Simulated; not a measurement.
# Random alloy of the zinc-blende GaP-GaAs line, x = 0.25 (64 atoms): geometry optimisation, part 2 of 2

How does random alloy of the zinc-blende GaP-GaAs line, x = 0.25 (64 atoms) relax, and what do bonds, charges and levels look like afterwards?

Kohn-Sham DFT, PBE, PAW (set soft_2), plane waves.

The cell: 32 Ga, 24 P and 8 As. The host structure and its lattice constant were typed by rule, without a check against the phase diagram. Only the Γ point is sampled in the main run, in a cell whose shortest periodic width is 11 Å.

So far. Step 6 (K-mesh 2×2×2): Forces differ from those of the single point at the relaxed geometry by 10.0 meV/Å r.m.s.; the energy by -79 meV/atom, the pressure by -0.30 GPa and the gap by +0.013 eV. It took 13 min and 8 cycles; the reference's time can't be set against it, since the two runs asked for unlike analyses. Step 7 (Functional HSE06): Forces differ from those of the single point at the relaxed geometry by 13 meV/Å r.m.s.; the pressure by -1.9 GPa and the gap by +0.97 eV.

## 7. Functional HSE06 (continued)

States in the cell by windows of 1 eV, zero at the Fermi level; the larger projections on atomic orbitals stand beside the total:

| from (eV) | to (eV) | total | P p | Ga p | Ga s | As p | P s |
| --- | --- | --- | --- | --- | --- | --- | --- |
| -14 | -13 | 12.0 | 0.4 | 2.7 | 2.8 | 0.1 | 4.0 |
| -13 | -12 | 32.0 | 0.8 | 7.4 | 5.4 | 0.3 | 12.6 |
| -12 | -11 | 18.0 | 0.0 | 5.4 | 0.0 | 0.0 | 9.3 |
| -11 | -9 | 0.0 | 0.0 | 0.0 | 0.0 | 0.0 | 0.0 |
| -9 | -8 | 19.8 | 7.4 | 1.5 | 8.8 | 1.8 | 0.1 |
| -8 | -7 | 6.9 | 2.2 | 0.3 | 3.4 | 0.9 | 0.1 |
| -7 | -6 | 23.2 | 7.9 | 2.6 | 7.5 | 2.4 | 2.1 |
| -6 | -5 | 10.8 | 4.4 | 0.5 | 2.9 | 0.9 | 1.5 |
| -5 | -4 | 49.3 | 22.8 | 17.1 | 1.6 | 6.7 | 0.5 |
| -4 | -3 | 12.1 | 6.0 | 4.0 | 0.0 | 2.0 | 0.0 |
| -3 | -2 | 62.2 | 33.5 | 16.3 | 0.0 | 11.7 | 0.0 |
| -2 | -1 | 6.8 | 3.5 | 1.0 | 0.0 | 2.2 | 0.0 |
| -1 | 0 | 0.7 | 0.4 | 0.1 | 0.0 | 0.2 | 0.0 |
| 0 | 1 | 0.5 | 0.0 | 0.0 | 0.2 | 0.0 | 0.2 |
| 1 | 2 | 33.4 | 4.0 | 10.9 | 8.8 | 1.3 | 3.9 |
| 2 | 3 | 24.0 | 4.2 | 8.4 | 5.2 | 1.4 | 1.8 |
| 3 | 4 | 18.0 | 2.6 | 7.4 | 1.8 | 0.8 | 1.9 |
| 4 | 5 | 40.0 | 10.0 | 14.7 | 4.6 | 3.1 | 0.1 |

Between -26 and -14 eV lie 322 more states.

The stored curve holds about 576 of the 656 electrons; the rest, give or take the few that broadening carries across the Fermi level, lie in deeper levels below its range.

The levels nearest the highest filled one (over half full), pooled over k-points and spins:

| level less the highest filled one (eV) | occupation |
| --- | --- |
| -1.02 | 2 |
| -0.989 | 2 |
| -0.953 | 2 |
| -0.0248 | 2 |
| -0.0163 | 2 |
| 0 | 2 |
| 2.10 | 0 |
| 2.17 | 0 |
| 2.17 | 0 |
| 2.18 | 0 |
| 2.18 | 0 |
| 2.23 | 0 |

## 8. Functional r2SCAN (500 eV)

The meta-GGA r2SCAN uses the kinetic energy density as well as the density and its gradient. Besides, the cutoff goes from 420 to 500 eV.

This step: Kohn-Sham DFT, r2SCAN, PAW (set soft_2), plane waves.

File input.yaml:

```yaml
crystal:
  lattice:
    - [11.1431, -9.0e-05, -0.0002]
    - [-9.0e-05, 11.14355, 0.00049]
    - [-0.0002, 0.00049, 11.14267]
  atoms:
    [... the 64 atom lines of step 5 ...]
kpoints:
  mp_grid: { grid: [1, 1, 1] }
hamiltonian:
  xc: r2scan
scf:
  occupations: { method: fermi_dirac, width: 0.025 }
output:
  forces: true
  stress: true
  populations: true
  dos:
    method: { smearing: { sigma: 0.08 } }
    de: 0.05
    projected: { site_lists: { As: [As], Ga: [Ga], P: [P] } }
  eigenvalues: true
```

On the command line:

```bash
$ dft run input.yaml --threads 4 --pin off --max-ram 8192MiB --backend cpu --events-out ev --progress --plain --runs-dir out
```

Run time: 4.5 min. Hardware: 4 threads of Intel Xeon at 2.50GHz (Skylake/Cascade Lake), shared host; peak memory 4.3 GiB.

Geometry and reference: those of the single point at the relaxed geometry.

Forces differ from those of the single point at the relaxed geometry by 15 meV/Å r.m.s.; the pressure by -2.5 GPa and the gap by +0.50 eV. It took 4.5 min and 9 cycles; the reference's time can't be set against it, since the two runs asked for unlike analyses.

## 9. Functional PBEsol

PBEsol restores the gradient expansion of exchange for slowly varying densities and usually gives shorter bonds in solids than PBE.

This step: Kohn-Sham DFT, PBEsol, PAW (set soft_2), plane waves.

input.yaml, as its differences from that of step 8:

```diff
@@ -10,3 +10,3 @@
 hamiltonian:
-  xc: r2scan
+  xc: pbesol
 scf:
```

Elapsed: 1.9 min, on 4 threads; peak memory 1.9 GiB.

Geometry and reference: those of the single point at the relaxed geometry.

Forces differ from those of the single point at the relaxed geometry by 7.5 meV/Å r.m.s.; the pressure by -2.9 GPa and the gap by -0.078 eV.

## 10. The ladder side by side

Each row is set against the single point at the relaxed geometry (Kohn-Sham DFT, PBE, PAW (set soft_2), plane waves; r.m.s. force component 8.6e-4 eV/Å). Energies are set beside the reference only for runs with its functional, potentials and electron count. Times are for 4 threads of Intel Xeon at 2.50GHz (Skylake/Cascade Lake), shared host. The reference's time includes grids, which some other runs skip.

```
                       run  Δ force, r.m.s. (meV/Å)  Δ energy (meV/atom)  Δ pressure (GPa)  Δ gap (eV)  cycles     time  host memory (GiB)
                 reference                        -                    -                 -           -       8  2.5 min                1.8
              k-mesh 2×2×2                    10.00                -79.5            -0.300      0.0133       8   13 min                6.4
          functional HSE06                     13.3                    -             -1.93       0.967      24   30 min                4.4
functional r2SCAN (500 eV)                     14.7                    -             -2.51       0.501       9  4.5 min                4.3
         functional PBEsol                     7.50                    -             -2.87     -0.0784       8  1.9 min                1.9
```

## 11. Outcome

* energy change in the relaxation: -15.01 meV/atom
* r.m.s. displacement: 0.059 Å
* largest displacement: 0.131 Å
* free energy per atom: -2782.2309 eV/atom
* density: 4.289 g/cm³
* pressure: -0.002954 GPa
* r.m.s. force component: 0.00086 eV/Å
* gap (highest filled to lowest empty level): 1.137 eV
* wall time of the 7 DFT runs: 61 min

**Reading.** Relaxation lowers the energy by 15.0 meV/atom and moves atoms by 0.059 Å r.m.s.; the r.m.s. force component goes from 0.35 to 8.6e-4 eV/Å. Displacements are taken in the final cell, so they leave out its strain. By the final cutoffs no bond was broken or made. The cell grew by 0.1 % in volume. From the first step to the last the energy fell by 0.960 eV, across changes of basis, and the largest move was 0.13 Å (Ga11). The Ga-As bonds change most in mean length: from 2.412 Å (spread 0.028) to 2.463 Å (spread 0.006). With the cutoffs above, all As atoms have 4, all Ga atoms have 4 and all P atoms have 4 bonded neighbours. Between filled and empty levels lie 1.14 eV (at Γ alone); a semilocal functional tends to put such gaps too low.

Among the changes of functional, dispersion, potentials or spin set against this reference, functional r2SCAN (500 eV) moves the forces most, by 15 meV/Å r.m.s. The gap changes by +0.97 eV with HSE06.

[Logs are printed without paths, hosts, clocks, repeated set-up lines and the standing remarks that a program may print on its own settings, such as how far it seeks lower states.]

[Hosts, paths, dates, database ids (printed as entryN), source tags and the programs' standing remarks are cut or masked in the printed files.]
